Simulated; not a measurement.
# Hf/AlN/ZrN: conductance against the thickness of the layer, part 4 of 7

Aim: the conductance of Hf/AlN/ZrN junctions as the barrier thickens. The lower electrode is Hf hcp(0001), the upper one ZrN rock salt(111); the barrier is AlN zinc blende(111) (whole bilayers). In the first transport cell, after relaxation, the nearest pair of electrode and barrier is Hf–N at 2.48 Å, at a slant, at the lower face and Zr–Al at 3.27 Å, at a slant, at the upper one. All share a net of side 3.111 Å, which strains the lower electrode by -2.8 %, the upper one by -4.4 % and the barrier by +0.0 %, against typed lattice constants near PBE's. The first steps treat the bulk electrodes alone.

PBE DFT, plane waves, PAW files (the session's first sound run).

So far, transmission at the Fermi level (a spin, zone mean): step 5 (the open system: T(E)) 2.5e-4. Also channels of the lower lead: step 5 0.542.

**6. Conductance on a fine mesh, atomic planes in the barrier 4, gap between the electrodes 7.77 Å**

Level of this step: PBE DFT, plane waves, PAW files; ballistic transmission by layer matching between semi-infinite leads.

System of this step: Hf/AlN/ZrN. The cell holds 30 atoms: 11 Hf, 9 N, 2 Al and 8 Zr. Its edges and angles: a = 3.111 Å, b = 3.111 Å, c = 66.714 Å, α = 90.0°, β = 90.0°, γ = 120.0°. Regions: left electrode, 11 atoms (11 Hf); barrier, 4 atoms (2 N and 2 Al); right electrode, 15 atoms (8 Zr and 7 N). Vacuum lies along c.

The conductance needs T(E) within ten thermal energies of the Fermi level, on steps under 1.5 kT, and a finer mesh (30×30), since the current can rest on few wavevectors.

input.yaml

```yaml
crystal:
  lattice:
    - [3.111, 0.0, 0.0]
    - [-1.5555, 2.6942050312, 0.0]
    - [0.0, 0.0, 66.7135247403]
  atoms:
    - { symbol: Hf, position: [0.0, 0.0, 0.1049262504] }
    - { symbol: Hf, position: [0.33333333, 0.66666667, 0.1437582103] }
    - { symbol: Hf, position: [0.0, 0.0, 0.1825901702] }
    - { symbol: Hf, position: [0.33333333, 0.66666667, 0.2214221301] }
    - { symbol: Hf, position: [0.0, 0.0, 0.26025409] }
    - { symbol: Hf, position: [0.33333333, 0.66666667, 0.29908605] }
    - { symbol: Hf, position: [0.0, 0.0, 0.3379180099] }
    - { symbol: Hf, position: [0.33333333, 0.66666667, 0.3767499698] }
    - { symbol: Hf, position: [0.0, 0.0, 0.4155819297] }
    - { symbol: Hf, position: [0.33333333, 0.66666667, 0.4544138896] }
    - { symbol: Hf, position: [0.0, 0.0, 0.4927772757] }
    - { symbol: "N", position: [0.33333333, 0.66666667, 0.5183648707] }
    - { symbol: Al, position: [0.66666667, 0.33333333, 0.5293510992] }
    - { symbol: "N", position: [0.66666667, 0.33333333, 0.5571936401] }
    - { symbol: Al, position: [0.0, 0.0, 0.568361523] }
    - { symbol: Zr, position: [0.33333333, 0.66666667, 0.6092761885] }
    - { symbol: "N", position: [0.66666667, 0.33333333, 0.6273494842] }
    - { symbol: Zr, position: [0.0, 0.0, 0.6479436585] }
    - { symbol: "N", position: [0.33333333, 0.66666667, 0.6685378327] }
    - { symbol: Zr, position: [0.66666667, 0.33333333, 0.689132007] }
    - { symbol: "N", position: [0.0, 0.0, 0.7097261813] }
    - { symbol: Zr, position: [0.33333333, 0.66666667, 0.7303203555] }
    - { symbol: "N", position: [0.66666667, 0.33333333, 0.7509145298] }
    - { symbol: Zr, position: [0.0, 0.0, 0.7715087041] }
    - { symbol: "N", position: [0.33333333, 0.66666667, 0.7921028783] }
    - { symbol: Zr, position: [0.66666667, 0.33333333, 0.8126970526] }
    - { symbol: "N", position: [0.0, 0.0, 0.8332912268] }
    - { symbol: Zr, position: [0.33333333, 0.66666667, 0.8538854011] }
    - { symbol: "N", position: [0.66666667, 0.33333333, 0.8744795754] }
    - { symbol: Zr, position: [0.0, 0.0, 0.8950737496] }
kpoints:
  mp_grid: { grid: [12, 12, 1] }
scf:
  occupations: { method: fermi_dirac, width: 0.1 }
  max_iter: 150
hamiltonian:
  xc: pbe
output:
  transmission:
    kmesh: [30, 30]
    e_range: [-0.26, 0.27]
    de: 0.0375
    leads: [[4, 6], [22, 24]]
```

Command:

```
$ dft run input.yaml --threads 4 --pin off --max-ram 12288MiB --backend cpu --events-out ev --progress --plain --runs-dir out
```

Numbers of over 12 decimals in the logs are rounded to 6 here.

The program printed:

```text
[...]
Crystal: 30 atoms, lattice volume = 559.171 Å³
Basis set: ecut = 420 eV, 10855 PW (Γ)
Bands: 260, of which v1, the nominal top of the filled ones, is band 217 counted from 1 (216 counted from 0)
Symmetry: 6 space group operations
[...]
k-points: 19 of 144 (time reversal used)
[...]
SCF iter   1: F=—  HF=-210964.285088 eV  |F-HF|=—  |Δ(HF+E_count)|=         —  Δρ=1.74e-2  dr2=7.68e2  ethr=1.77e-3  ⟨swp⟩=6.4  Hψ=18397  notcnv=0  defer=41
[...]
SCF iter  10: F=-210962.551020 eV  HF=-210962.551020 eV  |F-HF|=2.31e-8  |Δ(HF+E_count)|=   8.74e-8  Δρ=2.07e-6  dr2=6.16e-8  ethr=2.31e-11  ⟨swp⟩=13.1  Hψ=21659  notcnv=0
SCF 1 converged in 10 iterations: F = -210962.551020 eV  dr2 = 6.16e-8
[...]
transmission: 461 of 4550 steps passed
transmission: 911 of 4550 steps passed
[...]
transmission: 4550 of 4550 steps passed
SCF converged after 10 iterations
Free energy (F): -210962.551020 eV
[...]
Internal energy: -210961.944915 eV  (E = F + TS)
E sigma→0 (E₀):  -210962.247968 eV
Entropy (-TS):   -0.606105 eV (-20.203 meV/atom)
Fermi energy:    14.705601 eV
[...]
--- Band table (eV; the first three rows and the last of 19) ---
  k-point 0: bands = [... 213 lower, 14.9790, 14.9790, 15.0334, 15.0776, 15.0833, 15.3356, 15.3934, 15.3934, ... 39 higher]
  k-point 1: bands = [... 213 lower, 14.8949, 14.8955, 14.9941, 15.0854, 15.1376, 15.3040, 15.3856, 15.3983, ... 39 higher]
  k-point 2: bands = [... 213 lower, 14.7035, 14.7942, 14.8397, 14.9302, 15.0078, 15.0464, 15.1380, 15.2067, ... 39 higher]
  k-point 18: bands = [... 213 lower, 14.6015, 14.6231, 14.6400, 14.6832, 14.7164, 14.7209, 14.8375, 14.8520, ... 39 higher]
--- Transmission ---
  basis      : 73 plane waves across, 50 finite elements along
  points     : 91, standing for a mesh of 30 x 30
  filling    : by the input's occupations and mesh, since the crystals that have channels conduct as metals do. If one of these is a semiconductor, that mesh has misplaced its level
[...]
filled         : 29.2 meV under the level at which it is neutral
    channels       : 6.133333e-1 a spin
    conductance    : 5.8694e14 S/m² at 300 K; may be off by some 0.0 % by where its bands' edges are placed, 6.8 % from the k-mesh, 2.4 % from the distance to neutral
    slowest decay  : 0.0140 /Å at (0.1333, 0.1000)
  crystal 1  : Zr1N1, at the sites [22, 24], period 2.7478 Å, over 19.23 Å; its Hamiltonian steps by up to 14.6 meV
[...]
filled         : 19.4 meV under the level at which it is neutral
    channels       : 1.166667e0 a spin
[...]
slowest decay  : 0.2462 /Å at (0.3333, 0.3000)
  junction   : crystal 0 to crystal 1, 19.36 to 48.55 Å
    transmission   : 6.567699e-3 a spin
    conductance    : 6.6051e12 S/m² at 300 K (9.9295e12 on every other point, 6.7542e12 on every other energy)
    error estimate : 2.3 % from the energy spacing and 3.3 % from band edges of the leads and from resonances (wavevectors taken as independent; lower de), 47.7 % from the k-mesh, 114.8 % from the steps of its leads' Hamiltonians or their offsets (lay more layers), 9.8 % from the distance to neutral
    resistance     : 1.5009e-1 Ω µm² beyond half of each lead's own
```

The job ended after 15 min (4 threads of AMD EPYC 7571, shared host; peak memory 4.1 GiB; 55 min of CPU time).

Numbers from this step:

```yaml
free_energy: -210962.5510 eV
fermi_energy: 14.71 eV
transmission_at_the_fermi_level_a_spin_zone_mean: 0.006568
channels_of_the_lower_lead: 0.6133
channels_of_the_upper_lead: 1.167
ballistic_conductance_of_the_lower_lead: 5.87e14 S/m²
potential_step_in_the_upper_lead: 14.6 meV
ballistic_conductance_of_the_upper_lead: 1.09e15 S/m²
junction_conductance: 6.61e12 S/m²
error_estimates_by_source_in_the_log_s_order: 2.3, 3.3, 47.7, 114.8, 9.8 %
resistance_area_product_beyond_the_leads: 0.1501 Ω um²
```

One spin. Transmission, zone mean against energy, zero at the Fermi level:

```csv
energy (eV),"transmission, zone mean"
-0.260,0.00896
-0.223,0.00714
-0.185,0.00731
-0.147,0.00880
-0.110,0.00854
-0.072,0.00840
-0.035,0.00586
0.003,0.00657
0.040,0.00899
0.077,0.00731
0.115,0.00866
0.152,0.0128
0.190,0.0159
0.228,0.0204
0.265,0.0257
```

One spin. Table of open channels, zone mean by energy, zero at the Fermi level:

```csv
energy (eV),lower lead,upper lead
-0.260,0.553,1.03
-0.223,0.562,1.06
-0.185,0.522,1.10
-0.147,0.582,1.10
-0.110,0.6,1.12
-0.072,0.633,1.11
-0.035,0.647,1.17
0.003,0.613,1.17
0.040,0.633,1.21
0.077,0.693,1.24
0.115,0.747,1.27
0.152,0.853,1.27
0.190,0.96,1.33
0.228,1.14,1.35
0.265,1.19,1.34
```

Transmission over k1 and k2. At 0.0025 eV from the Fermi level.

Values, 12 rows by 16 columns, each cell a mean:
```
0.000 0.000 0.000 0.000 0.002 0.000 0.000 0.000 0.000 0.000 0.004 0.025 0.024 0.027 0.012 0.001
0.000 0.000 0.000 0.000 0.000 0.000 0.000 0.000 0.000 0.000 0.003 0.022 0.020 0.004 0.020 0.021
0.012 0.000 0.000 0.000 0.000 0.000 0.000 0.000 0.000 0.000 0.000 0.014 0.017 0.016 0.015 0.027
0.010 0.000 0.000 0.000 0.019 0.041 0.003 0.009 0.052 0.001 0.000 0.000 0.006 0.020 0.018 0.023
0.000 0.000 0.000 0.000 0.001 0.005 0.010 0.006 0.011 0.003 0.001 0.000 0.000 0.000 0.000 0.000
0.000 0.000 0.000 0.000 0.019 0.039 0.009 0.004 0.004 0.006 0.013 0.048 0.000 0.000 0.000 0.000
0.000 0.000 0.000 0.000 0.000 0.007 0.005 0.005 0.005 0.006 0.006 0.008 0.000 0.000 0.000 0.000
0.003 0.004 0.003 0.000 0.000 0.000 0.000 0.010 0.012 0.005 0.011 0.009 0.000 0.000 0.000 0.000
0.026 0.025 0.026 0.027 0.005 0.000 0.000 0.000 0.050 0.002 0.005 0.047 0.000 0.000 0.000 0.002
0.024 0.021 0.006 0.008 0.028 0.009 0.000 0.000 0.000 0.000 0.000 0.000 0.000 0.000 0.000 0.000
0.003 0.015 0.021 0.011 0.025 0.013 0.000 0.000 0.000 0.000 0.000 0.000 0.000 0.000 0.000 0.000
0.000 0.001 0.012 0.026 0.025 0.014 0.000 0.000 0.000 0.000 0.000 0.010 0.007 0.005 0.000 0.000
```
Columns: k1 (b1) from -0.5 to 0.467; rows upwards: k2 (b2) from -0.5 to 0.467.

G = 6.6e12 S/m² (1/G = 0.151 Ω µm²). The largest error estimate is 115 %, from the leads' potential steps. In the worse lead the potential repeats within 79 meV, which the program flags as too much for a lead, so G carries that doubt. By hand, Landauer's formula with T at one energy: G = (e²/h) ΣT / A = 3.874e-5 S × 0.0131 / 8.382 Å² = 6.1e12 S/m², with T summed over both spins. The printed value averages T over the Fermi window and is 1.1 times this.

**7. Conductance, 32 atoms**

System of this step: Hf/AlN/ZrN. The cell holds 32 atoms: 11 Hf, 10 N, 3 Al and 8 Zr. Cell: a = 3.111 Å, b = 3.111 Å, c = 69.267 Å, α = 90.0°, β = 90.0°, γ = 120.0°. Regions: left electrode, 11 atoms (11 Hf); barrier, 6 atoms (3 N and 3 Al); right electrode, 15 atoms (8 Zr and 7 N). Vacuum lies along c.

Barrier layers are added or taken out in the middle, and the relaxed faces stay.

input.yaml

```yaml
crystal:
  lattice:
    - [3.111, 0.0, 0.0]
    - [-1.5555, 2.6942050312, 0.0]
    - [0.0, 0.0, 69.2667773329]
  atoms:
    - { symbol: Hf, position: [0.0, 0.0, 0.1010585488] }
    - { symbol: Hf, position: [0.33333333, 0.66666667, 0.1384591183] }
    - { symbol: Hf, position: [0.0, 0.0, 0.1758596878] }
    - { symbol: Hf, position: [0.33333333, 0.66666667, 0.2132602573] }
    - { symbol: Hf, position: [0.0, 0.0, 0.2506608268] }
    - { symbol: Hf, position: [0.33333333, 0.66666667, 0.2880613963] }
    - { symbol: Hf, position: [0.0, 0.0, 0.3254619658] }
    - { symbol: Hf, position: [0.33333333, 0.66666667, 0.3628625352] }
    - { symbol: Hf, position: [0.0, 0.0, 0.4002631047] }
    - { symbol: Hf, position: [0.33333333, 0.66666667, 0.4376636742] }
    - { symbol: Hf, position: [0.0, 0.0, 0.474612942] }
    - { symbol: "N", position: [0.33333333, 0.66666667, 0.499257349] }
    - { symbol: Al, position: [0.66666667, 0.33333333, 0.5098386126] }
    - { symbol: "N", position: [0.66666667, 0.33333333, 0.5366548456] }
    - { symbol: Al, position: [0.0, 0.0, 0.5466147629] }
    - { symbol: "N", position: [0.0, 0.0, 0.5735159887] }
    - { symbol: Al, position: [0.33333333, 0.66666667, 0.5842722107] }
    - { symbol: Zr, position: [0.66666667, 0.33333333, 0.6236787149] }
    - { symbol: "N", position: [0.0, 0.0, 0.6410858082] }
    - { symbol: Zr, position: [0.33333333, 0.66666667, 0.6609208577] }
    - { symbol: "N", position: [0.66666667, 0.33333333, 0.6807559071] }
    - { symbol: Zr, position: [0.0, 0.0, 0.7005909566] }
    - { symbol: "N", position: [0.33333333, 0.66666667, 0.720426006] }
    - { symbol: Zr, position: [0.66666667, 0.33333333, 0.7402610555] }
    - { symbol: "N", position: [0.0, 0.0, 0.760096105] }
    - { symbol: Zr, position: [0.33333333, 0.66666667, 0.7799311544] }
    - { symbol: "N", position: [0.66666667, 0.33333333, 0.7997662039] }
    - { symbol: Zr, position: [0.0, 0.0, 0.8196012533] }
    - { symbol: "N", position: [0.33333333, 0.66666667, 0.8394363028] }
    - { symbol: Zr, position: [0.66666667, 0.33333333, 0.8592713522] }
    - { symbol: "N", position: [0.0, 0.0, 0.8791064017] }
    - { symbol: Zr, position: [0.33333333, 0.66666667, 0.8989414512] }
kpoints:
  mp_grid: { grid: [12, 12, 1] }
scf:
  occupations: { method: fermi_dirac, width: 0.1 }
  max_iter: 150
hamiltonian:
  xc: pbe
output:
  transmission:
    kmesh: [30, 30]
    e_range: [-0.26, 0.27]
    de: 0.0375
    leads: [[4, 6], [24, 26]]
```

The program printed:

```text
[...]
Crystal: 32 atoms, lattice volume = 580.571 Å³
Basis set: ecut = 420 eV, 11259 PW (Γ)
Bands: 265, of which v1, the nominal top of the filled ones, is band 221 counted from 1 (220 counted from 0)
Symmetry: 6 space group operations
[...]
k-points: 19 of 144 (time reversal used)
[...]
SCF iter   1: F=—  HF=-211888.456413 eV  |F-HF|=—  |Δ(HF+E_count)|=         —  Δρ=1.70e-2  dr2=8.38e2  ethr=1.77e-3  ⟨swp⟩=6.6  Hψ=19186  notcnv=0  defer=43
[...]
SCF iter  11: F=-211886.696634 eV  HF=-211886.696634 eV  |F-HF|=4.97e-8  |Δ(HF+E_count)|=   3.53e-8  Δρ=1.24e-6  dr2=6.53e-8  ethr=2.27e-11  ⟨swp⟩=15.5  Hψ=17199  notcnv=0
SCF 1 converged in 11 iterations: F = -211886.696634 eV  dr2 = 6.53e-8
[...]
transmission: 506 of 5005 steps passed
transmission: 1001 of 5005 steps passed
[...]
transmission: 5005 of 5005 steps passed
SCF converged after 11 iterations
Free energy (F): -211886.696634 eV
[...]
Internal energy: -211886.091839 eV  (E = F + TS)
E sigma→0 (E₀):  -211886.394237 eV
Entropy (-TS):   -0.604795 eV (-18.900 meV/atom)
Fermi energy:    14.512290 eV
[...]
--- Band table (eV; the first three rows and the last of 19) ---
  k-point 0: bands = [... 217 lower, 14.7866, 14.7866, 14.8399, 14.8834, 14.8875, 15.1382, 15.2014, 15.2014, ... 40 higher]
  k-point 1: bands = [... 217 lower, 14.7022, 14.7035, 14.8029, 14.8855, 14.9455, 15.1066, 15.1912, 15.2050, ... 40 higher]
  k-point 2: bands = [... 217 lower, 14.5093, 14.6002, 14.6420, 14.7299, 14.8119, 14.8592, 14.9401, 15.0086, ... 40 higher]
  k-point 18: bands = [... 217 lower, 14.4071, 14.4299, 14.4449, 14.4899, 14.5213, 14.5276, 14.6431, 14.6588, ... 40 higher]
--- Transmission ---
  basis      : 73 plane waves across, 55 finite elements along
  points     : 91, standing for a mesh of 30 x 30
[...]
filled         : 29.3 meV under the level at which it is neutral
    channels       : 6.133333e-1 a spin
[...]
slowest decay  : 0.0140 /Å at (0.1333, 0.1000)
[...]
filled         : 21.6 meV under the level at which it is neutral
    channels       : 1.166667e0 a spin
[...]
slowest decay  : 0.2470 /Å at (0.3333, 0.3000)
  junction   : crystal 0 to crystal 1, 19.36 to 51.45 Å
    transmission   : 4.281015e-4 a spin
[...]
resistance     : 2.0423e0 Ω µm² beyond half of each lead's own
```

The job ended after 16 min (4 threads; peak memory 4.3 GiB).

Numbers from this step:

| Quantity | Value |
| --- | --- |
| free energy | -211886.6966 eV |
| Fermi energy | 14.51 eV |
| transmission at the Fermi level (a spin, zone mean) | 4.28e-4 |
| potential step in the upper lead | 12.3 meV |
| junction conductance | 4.89e11 S/m² |
| error estimates by source, in the log's order | 7.8, 18, 42.9, 190.2, 21.7 % |
| resistance-area product beyond the leads | 2.042 Ω um² |

One spin. The transmission, zone mean by energy, zero at the Fermi level:

```csv
energy (eV),"transmission, zone mean"
-0.260,7.3e-4
-0.223,4.5e-4
-0.185,4.5e-4
-0.147,4.6e-4
-0.110,5.8e-4
-0.072,4.8e-4
-0.035,3.8e-4
0.003,4.3e-4
0.040,8.1e-4
0.077,6.8e-4
0.115,8.0e-4
0.152,0.00138
0.190,0.00167
0.228,0.00229
0.265,0.00308
```

One spin. Open channels, zone mean against energy, zero at the Fermi level:

```csv
energy (eV),lower lead,upper lead
-0.260,0.553,1.03
-0.223,0.562,1.06
-0.185,0.522,1.10
-0.147,0.582,1.10
-0.110,0.6,1.12
-0.072,0.633,1.11
-0.035,0.647,1.17
0.003,0.613,1.17
0.040,0.633,1.21
0.077,0.693,1.24
0.115,0.747,1.27
0.152,0.853,1.27
0.190,0.96,1.31
0.228,1.14,1.35
0.265,1.19,1.34
```

Transmission over k1 and k2. At 0.0025 eV from the Fermi level.

Values in units of 1e-3, 12 rows by 16 columns, each cell a mean:
```
0.0 0.0 0.0 0.0 1.4 0.0 0.0 0.0 0.0 0.0 0.1 0.6 1.8 0.8 0.2 0.0
0.0 0.0 0.0 0.0 0.0 0.0 0.0 0.0 0.0 0.0 0.1 0.4 0.3 0.1 0.3 0.4
2.1 0.1 0.0 0.0 0.0 0.0 0.0 0.0 0.0 0.0 0.0 1.3 2.7 0.4 0.3 2.1
1.4 0.1 0.0 0.0 0.8 2.2 0.3 0.8 2.4 0.1 0.0 0.4 1.0 0.6 0.2 0.6
0.0 0.0 0.0 0.0 0.1 0.6 1.5 1.0 1.6 0.3 0.1 0.0 0.0 0.0 0.0 0.0
0.0 0.0 0.0 0.0 0.8 2.2 1.5 0.9 0.9 1.1 1.5 2.0 0.0 0.0 0.0 0.0
0.0 0.0 0.0 0.0 0.0 0.5 0.6 0.8 1.0 1.1 0.8 0.7 0.0 0.0 0.0 0.0
0.1 0.1 0.1 0.0 0.0 0.0 0.0 0.9 1.6 0.7 1.4 0.8 0.0 0.0 0.0 0.0
2.5 0.6 0.4 1.7 2.4 0.0 0.0 0.0 2.1 0.2 0.4 1.9 0.0 0.0 0.0 1.4
1.7 0.7 0.1 0.5 1.6 0.3 0.0 0.0 0.0 0.0 0.0 0.0 0.0 0.0 0.0 0.0
0.1 0.2 0.3 0.3 0.4 0.2 0.0 0.0 0.0 0.0 0.0 0.0 0.0 0.0 0.0 0.0
0.0 0.0 0.3 1.9 2.4 0.4 0.0 0.0 0.0 0.0 0.0 1.5 2.0 0.2 0.0 0.0
```
Columns: k1 (b1) from -0.5 to 0.467; rows upwards: k2 (b2) from -0.5 to 0.467.

G = 4.9e11 S/m² (1/G = 2.04 Ω µm²), 0.074 times the step before of this kind. The largest error estimate is 190 %, from the leads' potential steps. In the worse lead the potential repeats within 79 meV, which the program flags as too much for a lead, so G carries that doubt.

(Continued in part 5 of 7.)

[Logs are printed without paths, hosts, clocks, repeated set-up lines and the standing remarks that a program may print on its own settings, such as how far it seeks lower states.]

[Hosts, paths, dates, database ids (printed as entryN), source tags and the programs' standing remarks are cut or masked in the printed files.]
